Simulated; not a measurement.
## Simulated STM of V monolayer on Mo(100), started antiferromagnetic

Aim: Tersoff-Hamann images and vacuum spectra of V monolayer on Mo(100), started antiferromagnetic.

Program: an electronic-structure code. Level of theory: plane-wave DFT, PBE, built-in PAW, in the first sound run; inputs show where later runs differ. Results are calculated unless marked as measured.

## Step 1: The structure

The cell holds 12 atoms: 10 Mo and 2 V. Cell: a = 4.455 Å, b = 4.455 Å, c = 24.869 Å, α = 90.0°, β = 90.0°, γ = 90.0°. Vacuum lies along c.

## Step 2: Relaxing the slab

The structure is relaxed first, because levels and dipoles at a surface follow the positions of the outer atoms.

The input, input.yaml:

```yaml
crystal:
  lattice:
    - [4.4547727215, 0.0, 0.0]
    - [0.0, 4.4547727215, 0.0]
    - [0.0, 0.0, 24.8688636364]
  atoms:
    - { symbol: Mo, position: [0.0, 0.5, 0.3417928589] }
    - { symbol: Mo, position: [0.5, 0.0, 0.3417928589] }
    - { symbol: Mo, position: [0.0, 0.0, 0.4051250651] }
    - { symbol: Mo, position: [0.5, 0.5, 0.4051250651] }
    - { symbol: Mo, position: [0.0, 0.5, 0.4684572713] }
    - { symbol: Mo, position: [0.5, 0.0, 0.4684572713] }
    - { symbol: Mo, position: [0.0, 0.0, 0.5317894775] }
    - { symbol: Mo, position: [0.5, 0.5, 0.5317894775] }
    - { symbol: Mo, position: [0.0, 0.5, 0.5951216837] }
    - { symbol: Mo, position: [0.5, 0.0, 0.5951216837] }
    - { symbol: V, position: [0.0, 0.0, 0.6582071411], spin: 3.0 }
    - { symbol: V, position: [0.5, 0.5, 0.6582071411], spin: -3.0 }
magnetization:
  spin_polarized: true
kpoints:
  mp_grid: { grid: [6, 6, 1] }
hamiltonian:
  xc: pbe
scf:
  occupations: { method: fermi_dirac, width: 0.1 }
  convergence: { dr2_threshold: 1.0e-08 }
efield:
  axis: 3
  dipole_correction: true
  ramp_position: 0.97
  ramp_width: 0.06
relax:
  f_tol: 0.015
  max_steps: 90
  constraints: [{ sites: [0, 1, 2, 3] }]
output:
  write_potential: true
  write_density: true
  volumetric_format: npy
```

The run is started by

```console
$ dft run input.yaml --threads 4 --pin off --max-ram 12288MiB --backend cpu --events-out ev --progress --plain --runs-dir out
```

Numbers of over 12 decimals in the logs are rounded to 6 here.

Log:

```text
Engine: dft, x86_64-unknown-linux-gnu
Pseudopotentials: kind: paw
Pseudopotential: Mo, paw, valence charge 14, recommended cutoff 420 eV (normal), Mo.paw
Pseudopotential: V, paw, valence charge 13, recommended cutoff 420 eV (normal), V.paw
Functional definition: PBE
  parameter kappa = 0.804
  parameter beta = 0.066725
  exchange = pbe_x(kappa = kappa, mu = beta*pi^2/3)
  correlation = pbe_c(beta = beta)
Crystal: 12 atoms, lattice volume = 493.523 Å³
Basis set: ecut = 420 eV, 9723 PW (Γ), exchange–correlation on 60×60×360 points (8 copies of the dense FFT grid, shifted against one another)
Bands: 104, of which v1, the nominal top of the filled ones, is band 83 counted from 1 (82 counted from 0)
Symmetry: 8 space group operations
k-points: 10 of 36
Non-local potential: Mo, projectors of the file, l = 0: 3, l = 1: 2, l = 2: 2, l = 3: 1
Non-local potential: V, projectors of the file, l = 0: 3, l = 1: 2, l = 2: 3, l = 3: 1
PAW form: soft (Blöchl's): semilocal exchange-correlation on the pseudo side does not see the compensation charge
PAW one-centre angular grid: Mo, 590 points (default); XC on 64 Gauss nodes
PAW one-centre angular grid: V, 590 points (default); XC on 64 Gauss nodes
Initial density: superposition of atomic densities (neutral atoms: chi_scale 0, normalization atom)
Starting moments: Σ|m| = 6 μB on 2 of 12 sites
Initial wavefunctions: pseudopotential atomic-orbital guess
Functional: x = pbe(κ = 0.804, μ = 0.219515), c = pbe(β = 0.066725)
SCF iter   1: F=—  HF=-55385.989260 eV  |F-HF|=—  |Δ(HF+E_count)|=         —  Δρ=3.54e-2 (↑3.54e-2 ↓3.54e-2)  dr2=1.31e2  dr2_m=6.53e-1  M=-0.000 μB ∫|m|=4.952 μB  β_m=0.30  ethr=3.10e-3  p=-0.000 e·Å  D=-4.82e-7 V/Å  ΔV_dip=0.00 eV  dr2_dipole=3.28e1  V_vac-E_F(+/−)=6.26/6.26 eV  ⟨swp⟩=9.4  Hψ=10106  notcnv=0
Mixer restart at iter 1: flushing history
efield: sawtooth ramp at fractional position 0.9700 (set: `efield.ramp_position`, or a place that a band, a saddle search or an elastic batch's reference lends), width 0.0600; the density the first Hamiltonian is built on has a dipole p = -0.000 e·Å; the dipole correction subtracts the counter field D = -4.82e-7 V/Å, which shifts the + side's vacuum level by +0.00 eV against the − side's; the planar-averaged density in the ramp window peaks in size at 3.1e-6 e/Å³
preconditioner: auto → LDOS  [metal: Δε(μ)=0.003 eV  Ē_g=4.443 eV  σ=0.100 eV  W_gap=0.01  n_scr=114 (ndim 8)  ℏωp=14.0 eV  f_vac=0.531  D(μ)=16.36/eV (n_scr^D=122)]
spin=Collinear: LDOS preconditioning applied to the charge; magnetization (m = ρ↑ − ρ↓) channel mixes plain (no charge-response kernel on spin).
SCF iter   2: F=—  HF=-55379.540497 eV  |F-HF|=—  |Δ(HF+E_count)|=    6.45e0  Δρ=2.31e-2 (↑2.30e-2 ↓2.31e-2)  dr2=5.01e1  dr2_m=4.54e-1  M=0.000 μB ∫|m|=4.855 μB  β_m=0.51  ethr=3.10e-3  p=-0.030 e·Å  D=-1.10e-2 V/Å  ΔV_dip=0.27 eV  dr2_dipole=1.13e1  V_vac-E_F(+/−)=5.40/5.12 eV  ⟨swp⟩=4.2  Hψ=4796  notcnv=0
density mixer auto → msr1: a metal under ldos (density of states about μ 2.24 of a free-electron gas's, 114 screened modes)
SCF iter   3: F=—  HF=-55377.034966 eV  |F-HF|=—  |Δ(HF+E_count)|=    2.51e0  Δρ=7.08e-3 (↑7.08e-3 ↓7.07e-3)  dr2=1.12e0  dr2_m=9.92e-2  M=0.001 μB ∫|m|=4.626 μB  β_m=0.65  ethr=3.10e-3  p=-0.052 e·Å  D=-1.90e-2 V/Å  ΔV_dip=0.47 eV  dr2_dipole=5.40e-1  V_vac-E_F(+/−)=3.90/3.42 eV  ⟨swp⟩=4.5  Hψ=4376  notcnv=0
SCF iter   4: F=—  HF=-55377.128983 eV  |F-HF|=—  |Δ(HF+E_count)|=   9.40e-2  Δρ=3.44e-3 (↑3.43e-3 ↓3.44e-3)  dr2=2.14e-1  dr2_m=2.99e-2  M=0.001 μB ∫|m|=4.472 μB  β_m=0.73  ethr=6.76e-4  p=-0.002 e·Å  D=-6.68e-4 V/Å  ΔV_dip=0.02 eV  dr2_dipole=5.87e-5  V_vac-E_F(+/−)=3.90/3.88 eV  ⟨swp⟩=3.5  Hψ=3278  notcnv=0
SCF iter   5: F=—  HF=-55377.243228 eV  |F-HF|=—  |Δ(HF+E_count)|=         —  Δρ=5.59e-3 (↑5.59e-3 ↓5.57e-3)  dr2=1.38e-1  dr2_m=1.31e-1  M=0.000 μB ∫|m|=3.792 μB  β_m=0.73  ethr=1.29e-4  p=0.017 e·Å  D=6.17e-3 V/Å  ΔV_dip=-0.15 eV  dr2_dipole=9.25e-3  V_vac-E_F(+/−)=3.79/3.95 eV  ⟨swp⟩=2.7  Hψ=3258  notcnv=0
SCF iter   6: F=—  HF=-55377.221850 eV  |F-HF|=—  |Δ(HF+E_count)|=   2.14e-2  Δρ=1.64e-3 (↑1.64e-3 ↓1.64e-3)  dr2=5.86e-2  dr2_m=6.93e-3  M=0.001 μB ∫|m|=3.635 μB  β_m=0.84  ethr=8.34e-5  p=0.033 e·Å  D=1.23e-2 V/Å  ΔV_dip=-0.31 eV  dr2_dipole=2.53e-2  V_vac-E_F(+/−)=3.68/3.98 eV  ⟨swp⟩=3.0  Hψ=3291  notcnv=0
SCF iter   7: F=—  HF=-55377.229762 eV  |F-HF|=—  |Δ(HF+E_count)|=   7.91e-3  Δρ=1.98e-3 (↑1.98e-3 ↓1.96e-3)  dr2=2.91e-2  dr2_m=1.39e-2  M=-0.000 μB ∫|m|=3.413 μB  β_m=0.79  ethr=3.53e-5  p=0.031 e·Å  D=1.14e-2 V/Å  ΔV_dip=-0.28 eV  dr2_dipole=1.35e-3  V_vac-E_F(+/−)=3.70/3.98 eV  ⟨swp⟩=2.6  Hψ=3159  notcnv=0
SCF iter   8: F=—  HF=-55377.226137 eV  |F-HF|=—  |Δ(HF+E_count)|=   3.63e-3  Δρ=6.37e-4 (↑6.35e-4 ↓6.37e-4)  dr2=2.38e-3  dr2_m=1.64e-3  M=0.000 μB ∫|m|=3.285 μB  β_m=0.76  ethr=1.75e-5  p=0.030 e·Å  D=1.09e-2 V/Å  ΔV_dip=-0.27 eV  dr2_dipole=7.39e-4  V_vac-E_F(+/−)=3.69/3.96 eV  ⟨swp⟩=2.3  Hψ=2935  notcnv=0
SCF iter   9: F=—  HF=-55377.225959 eV  |F-HF|=—  |Δ(HF+E_count)|=   1.78e-4  Δρ=2.52e-4 (↑2.52e-4 ↓2.51e-4)  dr2=1.26e-3  dr2_m=1.92e-4  M=0.000 μB ∫|m|=3.225 μB  β_m=0.83  ethr=1.43e-6  p=0.030 e·Å  D=1.11e-2 V/Å  ΔV_dip=-0.28 eV  dr2_dipole=1.67e-4  V_vac-E_F(+/−)=3.69/3.97 eV  ⟨swp⟩=3.0  Hψ=3380  notcnv=0
SCF iter  10: F=—  HF=-55377.225954 eV  |F-HF|=—  |Δ(HF+E_count)|=   5.00e-6  Δρ=7.14e-5 (↑7.14e-5 ↓7.00e-5)  dr2=1.48e-4  dr2_m=9.37e-6  M=-0.000 μB ∫|m|=3.195 μB  β_m=0.82  ethr=7.61e-7  p=0.030 e·Å  D=1.10e-2 V/Å  ΔV_dip=-0.27 eV  dr2_dipole=2.54e-6  V_vac-E_F(+/−)=3.70/3.97 eV  ⟨swp⟩=2.0  Hψ=2839  notcnv=0
SCF iter  11: F=—  HF=-55377.225959 eV  |F-HF|=—  |Δ(HF+E_count)|=   5.40e-6  Δρ=3.12e-5 (↑3.12e-5 ↓3.10e-5)  dr2=1.51e-5  dr2_m=2.37e-6  M=-0.000 μB ∫|m|=3.189 μB  β_m=0.77  ethr=8.89e-8  p=0.029 e·Å  D=1.06e-2 V/Å  ΔV_dip=-0.26 eV  dr2_dipole=2.57e-6  V_vac-E_F(+/−)=3.71/3.97 eV  ⟨swp⟩=2.6  Hψ=3789  notcnv=0
SCF iter  12: F=—  HF=-55377.225959 eV  |F-HF|=—  |Δ(HF+E_count)|=   1.26e-7  Δρ=9.67e-6 (↑9.40e-6 ↓9.67e-6)  dr2=2.14e-6  dr2_m=1.71e-7  M=-0.000 μB ∫|m|=3.190 μB  β_m=0.82  ethr=9.09e-9  p=0.028 e·Å  D=1.04e-2 V/Å  ΔV_dip=-0.26 eV  dr2_dipole=1.07e-9  V_vac-E_F(+/−)=3.71/3.97 eV  ⟨swp⟩=3.1  Hψ=4153  notcnv=0
SCF iter  13: F=—  HF=-55377.225960 eV  |F-HF|=—  |Δ(HF+E_count)|=   9.90e-7  Δρ=4.32e-6 (↑4.32e-6 ↓4.01e-6)  dr2=5.23e-7  dr2_m=1.20e-8  M=-0.000 μB ∫|m|=3.189 μB  β_m=0.76  ethr=1.29e-9  p=0.028 e·Å  D=1.04e-2 V/Å  ΔV_dip=-0.26 eV  dr2_dipole=1.99e-8  V_vac-E_F(+/−)=3.71/3.97 eV  ⟨swp⟩=2.9  Hψ=4078  notcnv=0
[...]
spin=Collinear: LDOS preconditioning applied to the charge; magnetization (m = ρ↑ − ρ↓) channel mixes plain (no charge-response kernel on spin).
SCF iter   2: F=—  HF=-55377.759243 eV  |F-HF|=—  |Δ(HF+E_count)|=   2.20e-4  Δρ=5.46e-5 (↑5.46e-5 ↓4.50e-5)  dr2=3.52e-5  dr2_m=4.15e-6  M=2.618 μB ∫|m|=3.848 μB  β_m=0.34  ethr=4.83e-8  p=0.041 e·Å  D=1.52e-2 V/Å  ΔV_dip=-0.38 eV  dr2_dipole=5.46e-7  V_vac-E_F(+/−)=3.57/3.95 eV  ⟨swp⟩=2.0  Hψ=3733  notcnv=0
density mixer auto → msr1: a metal under ldos (density of states about μ 2.16 of a free-electron gas's, 114 screened modes)
SCF iter   3: F=—  HF=-55377.759237 eV  |F-HF|=—  |Δ(HF+E_count)|=   5.94e-6  Δρ=3.01e-5 (↑3.01e-5 ↓2.83e-5)  dr2=1.13e-5  dr2_m=1.50e-6  M=2.618 μB ∫|m|=3.849 μB  β_m=0.60  ethr=2.12e-8  p=0.041 e·Å  D=1.52e-2 V/Å  ΔV_dip=-0.38 eV  dr2_dipole=2.31e-7  V_vac-E_F(+/−)=3.57/3.95 eV  ⟨swp⟩=1.9  Hψ=2160  notcnv=0
SCF iter   4: F=—  HF=-55377.759238 eV  |F-HF|=—  |Δ(HF+E_count)|=   5.95e-7  Δρ=6.61e-6 (↑5.43e-6 ↓6.61e-6)  dr2=3.84e-7  dr2_m=7.70e-8  M=2.617 μB ∫|m|=3.847 μB  β_m=0.76  ethr=6.81e-9  p=0.042 e·Å  D=1.52e-2 V/Å  ΔV_dip=-0.38 eV  dr2_dipole=5.59e-8  V_vac-E_F(+/−)=3.57/3.95 eV  ⟨swp⟩=1.9  Hψ=2455  notcnv=0
SCF iter   5: F=—  HF=-55377.759238 eV  |F-HF|=—  |Δ(HF+E_count)|=   3.19e-7  Δρ=3.80e-6 (↑3.80e-6 ↓2.92e-6)  dr2=1.88e-7  dr2_m=3.59e-8  M=2.616 μB ∫|m|=3.847 μB  β_m=0.81  ethr=2.31e-10  p=0.042 e·Å  D=1.52e-2 V/Å  ΔV_dip=-0.38 eV  dr2_dipole=1.30e-8  V_vac-E_F(+/−)=3.57/3.95 eV  ⟨swp⟩=2.6  Hψ=3500  notcnv=0
SCF iter   6: F=—  HF=-55377.759238 eV  |F-HF|=—  |Δ(HF+E_count)|=   5.71e-8  Δρ=1.71e-6 (↑1.71e-6 ↓1.33e-6)  dr2=1.02e-8  dr2_m=9.49e-9  M=2.616 μB ∫|m|=3.847 μB  β_m=0.91  ethr=1.13e-10  p=0.042 e·Å  D=1.53e-2 V/Å  ΔV_dip=-0.38 eV  dr2_dipole=3.12e-9  V_vac-E_F(+/−)=3.57/3.95 eV  ⟨swp⟩=2.0  Hψ=2778  notcnv=0
SCF iter   7: F=—  HF=-55377.759238 eV  |F-HF|=—  |Δ(HF+E_count)|=   5.72e-9  Δρ=6.30e-7 (↑3.22e-7 ↓6.30e-7)  dr2=7.35e-9  dr2_m=4.44e-10  M=2.616 μB ∫|m|=3.847 μB  β_m=0.83  ethr=6.15e-12  p=0.042 e·Å  D=1.53e-2 V/Å  ΔV_dip=-0.38 eV  dr2_dipole=1.05e-9  V_vac-E_F(+/−)=3.57/3.95 eV  ⟨swp⟩=3.2  Hψ=4534  notcnv=0
SCF iter   8: F=-55377.759238 eV  HF=-55377.759238 eV  |F-HF|=4.71e-9  |Δ(HF+E_count)|=  8.00e-11  Δρ=2.81e-7 (↑2.64e-7 ↓2.81e-7)  dr2=4.19e-9  dr2_m=1.15e-10  M=2.616 μB ∫|m|=3.847 μB  ethr=4.43e-12  p=0.042 e·Å  D=1.53e-2 V/Å  ΔV_dip=-0.38 eV  dr2_dipole=8.74e-10  V_vac-E_F(+/−)=3.57/3.95 eV  ⟨swp⟩=6.0  Hψ=12097  notcnv=0
the starting moments were not kept: 1 of 2 ended reversed and 1 kept their direction, counting a site from 0.1 μB. The largest reversed, site 11 (counted from 0, in the order of the report's site_moments_mub), started with -3.0 μB and closes at +1.2e0 μB in its sphere. The starting moments cancel, and the net magnetisation is 2.7e0 μB in size, over 0.1 of its absolute magnetisation of 3.8e0 μB.
SCF 6 converged in 8 iterations: F = -55377.759238 eV  dr2 = 4.19e-9
relax step   6: F+E_penalty+E_count = -55377.75923831 eV  Δ(F+E_penalty+E_count) = -7.995e-5 eV  max|allowed force component| = 1.401e-3 eV/Å  Δτ_max = 0.0016 Å  (8 SCF iters, accepted)
NSCF: frozen V_eff on 10 k-points
the band table was solved once a step of the walk had ended and its energy, with any forces and stress, was formed, with the checks that follow a solve (8930 applications of the Hamiltonian). They found nothing against the state; the energy, forces and stress were not computed again (output.eigenvalues in the input reference)
WARN: The output density's exchange-correlation potential varies sharply where the density is thin. Do not read a vacuum level from v_tot or v_xc, or from such a field of the output density. On a cell that repeats whose density bears no net charge and no dipole along the vacuum's axis use v_es (v_loc + v_h of the components); under efield.dipole_correction with no amplitude use v_es + v_field, which holds any externa [...]
SCF converged after 8 iterations
Magnetization: 2.6161 μB (84.3080 up, 81.6920 down)
Absolute magnetization: 3.8490 μB (∫|ρ↑−ρ↓|, with the PAW one-centre terms)
Spin contamination: 0.4809 ħ² per cell (⟨S²⟩ above its minimum at these occupations)
Per-site moments (μB) at R_I (Å): [(-0.00633404, 1.125292), (-0.00633404, 1.125292), (0.0068365, 1.122775), (0.00683648, 1.122775), (0.025340, 1.122775), (0.025340, 1.122775), (0.049634, 1.127384), (0.049634, 1.127384), (-0.207495, 1.074800), (-0.207495, 1.074800), (1.228823, 1.074800), (1.228822, 1.074800)]
Free energy (F): -55377.759238 eV
Harris-Foulkes:  -55377.759238 eV  (|F-HF|=4.71e-9)
Internal energy: -55377.342942 eV  (E = F + TS)
E sigma→0 (E₀):  -55377.551090 eV
Entropy (-TS):   -0.416296 eV (-34.691 meV/atom)
Fermi energy:    5.286423 eV
Dipole field:    D = 0.015233 V/Å  (p = 0.041547 e·Å, saw-weighted, corrected)
Work function:   Φ+ = 3.5708 eV   Φ− = 3.9496 eV
Levels:          The Fermi level and band energies are counted from a zero that moves with the ramp; work functions are not
--- Per-component energies (eV) ---
  E_band       = -3309.790877
  E_kinetic    = 5065.287649
  E_local      = -216548.377475  (includes V_loc(G=0)·N_el)
  E_nonlocal   = 1346.634777
  E_hartree    = 105635.764949
  E_xc         = -2084.526828
  E_vxc        = -2605.459351  (∫ρ·V_xc dr)
  E_paw        = -34241.250710  (= ΣΔE_a)
  E_vpaw       = -1839.600152  (= ΣTr[D̂ρ^β])
  E_aug_tail   = 0.000971  (compensation charges beyond the density's cutoff)
  E_efield     = 0.000316  (sawtooth field / dipole correction)
  E_vefield    = 0.182878  (∫n·V_field dr)
  E_ewald      = 85449.123408
  E_smearing   = -0.416296  (= −TS)
  E_closure    = -0.000000  (closes the sum)
  Σ components = -55377.759238   (vs F -55377.759238, Δ=0.00e0)
--- Forces (eV/Å), atoms counted from 1 ---
  atom   1  Mo     0.00000000     0.00000000     1.39702606
  atom   2  Mo     0.00000000     0.00000000     1.39702606
  atom   3  Mo     0.00000000     0.00000000    -1.39749126
  atom   4  Mo     0.00000000     0.00000000    -1.39749109
  atom   5  Mo    -0.00000000     0.00000000     0.00140131
  atom   6  Mo     0.00000000     0.00000000     0.00140131
  atom   7  Mo    -0.00000000     0.00000000    -0.00099313
  atom   8  Mo    -0.00000000     0.00000000    -0.00099408
  atom   9  Mo    -0.00000000     0.00000000    -0.00074006
  atom  10  Mo     0.00000000     0.00000000    -0.00074006
  atom  11  V      0.00000000     0.00000000     0.00081717
  atom  12  V      0.00000000     0.00000000     0.00080638
  max |Σ_I F_I| component: 2.86e-5 eV/Å
--- Band table (eV; the first three rows and the last of 20) ---
  k-point 0 ↑: bands = [... 79 lower, 4.9101, 5.0706, 5.1038, 5.1038, 5.2571, 5.5745, 5.5745, 5.7260, ... 17 higher]
  k-point 1 ↑: bands = [... 79 lower, 4.7261, 4.9615, 4.9691, 5.1957, 5.2932, 5.6084, 5.7190, 5.9148, ... 17 higher]
  k-point 2 ↑: bands = [... 79 lower, 4.8581, 4.8648, 4.9980, 5.0154, 5.1834, 5.2653, 5.4776, 5.5817, ... 17 higher]
  k-point 9 ↓: bands = [... 79 lower, 4.8942, 5.2585, 5.2585, 5.5175, 5.5175, 5.8265, 5.8265, 6.2410, ... 17 higher]
--- Relaxed structure (6 steps of the walk, 6 accepted, 0 SCFs on fresh bases) ---
  F+E_penalty+E_count = -55377.75923831 eV   max|allowed force component| = 1.401e-3 eV/Å
  atoms:
    - { symbol: Mo, position: [0.0, 0.5, 0.341793] }
    - { symbol: Mo, position: [0.5, 0.0, 0.341793] }
    - { symbol: Mo, position: [0.0, 0.0, 0.4051250651] }
    - { symbol: Mo, position: [0.5, 0.5, 0.4051250651] }
    - { symbol: Mo, position: [0, 0.5, 0.468031] }
    - { symbol: Mo, position: [0.5, 0.0, 0.468031] }
    - { symbol: Mo, position: [0, 0.0, 0.531716] }
    - { symbol: Mo, position: [0.5, 0.5, 0.531716] }
    - { symbol: Mo, position: [0, 0.5, 0.596275] }
    - { symbol: Mo, position: [0.5, 0.0, 0.596275] }
    - { symbol: V, position: [0, 0.0, 0.650638] }
    - { symbol: V, position: [0.5, 0.5, 0.650638] }
```

Elapsed: 3.5 min, on 4 threads of Intel Xeon Platinum 8259CL at 2.50GHz (Skylake/Cascade Lake), shared host; peak memory 1.8 GiB; 14 min of CPU time.

The steps of the relaxation:

```
step  energy less that of the first step (eV)  largest force component (eV/Å)
   1                                   0.0000                          1.4587
   2                                  -0.4494                          0.6160
   3                                  -0.5099                          0.1706
   4                                  -0.5319                          0.0993
   5                                  -0.5332                          0.0241
   6                                  -0.5333                          0.0014
```

Forces are held to the 8 operations that the run works with; a distortion that breaks them can't arise in this run.

The atoms that moved most (Å):

```
atom     dx     dy      dz  length
 V11  0.000  0.000  -0.188   0.188
 V12  0.000  0.000  -0.188   0.188
 Mo9  0.000  0.000   0.029   0.029
Mo10  0.000  0.000   0.029   0.029
 Mo6  0.000  0.000  -0.011   0.011
 Mo5  0.000  0.000  -0.011   0.011
```

Numbers from this step:

* energy at zero smearing: -55377.5511 eV
* total moment: 2.616 μB
* work function, upper face: 3.571 eV
* work function, lower face: 3.950 eV
* dipole along the normal: 0.04155 e·Å
* step between the vacuum levels: -0.3788 eV

Site moment by atom:

```
atom  site moment (μB)
 Mo1             -0.01
 Mo2             -0.01
 Mo3              0.01
 Mo4              0.01
 Mo5              0.03
 Mo6              0.03
 Mo7              0.05
 Mo8              0.05
 Mo9             -0.21
Mo10             -0.21
 V11              1.23
 V12              1.23
```

The relaxation took 6 steps and lowered the energy by 0.53 eV; the largest force on the free atoms ends at 0.0014 eV/Å.

The work function of the upper face is 3.57 eV.

[end of part 1 of 4]

[Logs are printed without paths, hosts, clocks, repeated set-up lines and the standing remarks that a program may print on its own settings, such as how far it seeks lower states.]

[Hosts, paths, dates, database ids (printed as entryN), source tags and the programs' standing remarks are cut or masked in the printed files.]
